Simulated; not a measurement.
Computed results, one entry a study.

```
Simulated STM of Co monolayer on Al(111), started ferromagnetic
1.0
     5.72756    0.00000    0.00000
     1.43189    2.48011    0.00000
     0.00000    0.00000   26.35307
Al Co
8 2
Direct
  0.33333 0.66667 0.32254
  0.83333 0.66667 0.32254
  0.00000 0.00000 0.41127
  0.50000 0.00000 0.41127
  0.16685 0.33425 0.49827
  0.66685 0.33425 0.49827
  0.33415 0.66710 0.58703
  0.83415 0.66710 0.58703
  0.00097 0.00020 0.65326
  0.50097 0.00020 0.65326
# method: plane-wave DFT, PBE, built-in PAW; Tersoff-Hamann images (and 1 further level or step)
# program: unnamed code
# settings of one run: cutoff 420 eV, 12×24×1 k-mesh, Fermi-Dirac occupations, smearing width 0.05 eV, collinear spin, surface Co monolayer on Al(111), started ferromagnetic, biases (-0.05, -0.4, -1.2, 0.05, 0.4, 1.2) V, heights (2.5, 4) Å, starting moments 0 0 0 0 0 0 0 0 3 3 μB
# cost: 4 runs, 30 min in all on 2 threads of Arm Neoverse N1, shared host (the runs of this entry)
# notes: The run is spin-polarised, with a total moment of 2.30 μB a cell (absolute 2.95). The program’s warnings: xc potential rough in thin density. Windows of 0.1 eV or less hold few states of the mesh, so their images are sensitive to sampling. The in-plane cell was held at the value typed in, not relaxed.
# work function: 4.54 eV
# filled states, sample bias -0.05 V, setpoint the mean density at 2.5 Å: corrugation 0.17 Å, highest over Co
# filled states, sample bias -0.05 V, setpoint the mean density at 4 Å: corrugation 0.024 Å, highest over Co
# filled states, sample bias -0.4 V, setpoint the mean density at 2.5 Å: corrugation 0.049 Å, highest over Al
# filled states, sample bias -0.4 V, setpoint the mean density at 4 Å: corrugation 0.014 Å, highest over Al
# filled states, sample bias -1.2 V, setpoint the mean density at 2.5 Å: corrugation 0.013 Å, highest over Al
# filled states, sample bias -1.2 V, setpoint the mean density at 4 Å: corrugation 0.012 Å, highest over Al
# empty states, sample bias +0.05 V, setpoint the mean density at 2.5 Å: corrugation 0.071 Å, highest over Co
# empty states, sample bias +0.05 V, setpoint the mean density at 4 Å: corrugation 0.0093 Å, too flat to name a site
# empty states, sample bias +0.4 V, setpoint the mean density at 2.5 Å: corrugation 0.14 Å, highest over Co
# empty states, sample bias +0.4 V, setpoint the mean density at 4 Å: corrugation 0.018 Å, highest over Co
# empty states, sample bias +1.2 V, setpoint the mean density at 2.5 Å: corrugation 0.12 Å, highest over Co
# empty states, sample bias +1.2 V, setpoint the mean density at 4 Å: corrugation 0.013 Å, highest over Co
```

[Logs are printed without paths, hosts, clocks, repeated set-up lines and the standing remarks that a program may print on its own settings, such as how far it seeks lower states.]

[Hosts, paths, dates, database ids (printed as entryN), source tags and the programs' standing remarks are cut or masked in the printed files.]
